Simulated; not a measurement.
Records of electronic-structure calculations.

```json
{"subject": "1T-VO2 monolayer in a perpendicular field", "lattice_ang": [[3.0324, -0.0, -0.0], [-1.5162, 2.4713, -0.0], [0.0, 0.0, 19.917]], "atoms": [["O", 0.6758, 0.3517, 0.4519], ["V", 1.0, 1.0, 0.5], ["O", 0.3242, 0.6483, 0.5481]], "method": "plane-wave DFT, PBE+U-D3(BJ), built-in PAW (and 1 further level or step)", "program": "unnamed code", "settings_of_one_run": "cutoff 420 eV, 18×18×1 k-mesh, smearing width 0.02585 eV, collinear spin, 1 layers, stack 1T-VO2 monolayer, Hubbard terms V d U_eff 2 eV, starting moments -0.04 0.82 -0.04 μB", "cost": "8 runs, 68 min in all on 2 threads of Arm Neoverse N1, shared host (the runs of this entry)", "notes": "The run is spin-polarised, with a total moment of 1.00 μB a cell (absolute 1.18). The program’s warnings: stability check not made, structure snapped to symmetry and xc potential rough in thin density. Semilocal functionals give gaps that are too small, and excitons are not included.", "results": {"gap_without_field": "0.476 eV", "ionisation_energy_upper_face": "7.11 eV", "electron_affinity_upper_face": "6.62 eV", "equivalent_conductor_thickness_atoms_held": "3.01 Å"}}
```

[Logs are printed without paths, hosts, clocks, repeated set-up lines and the standing remarks that a program may print on its own settings, such as how far it seeks lower states.]

[Hosts, paths, dates, database ids (printed as entryN), source tags and the programs' standing remarks are cut or masked in the printed files.]

[Maps of the electrostatic potential energy from the program leave out the sawtooth potential of an applied field or a dipole correction, so their vacuum need not be flat; planar profiles and work functions include it.]
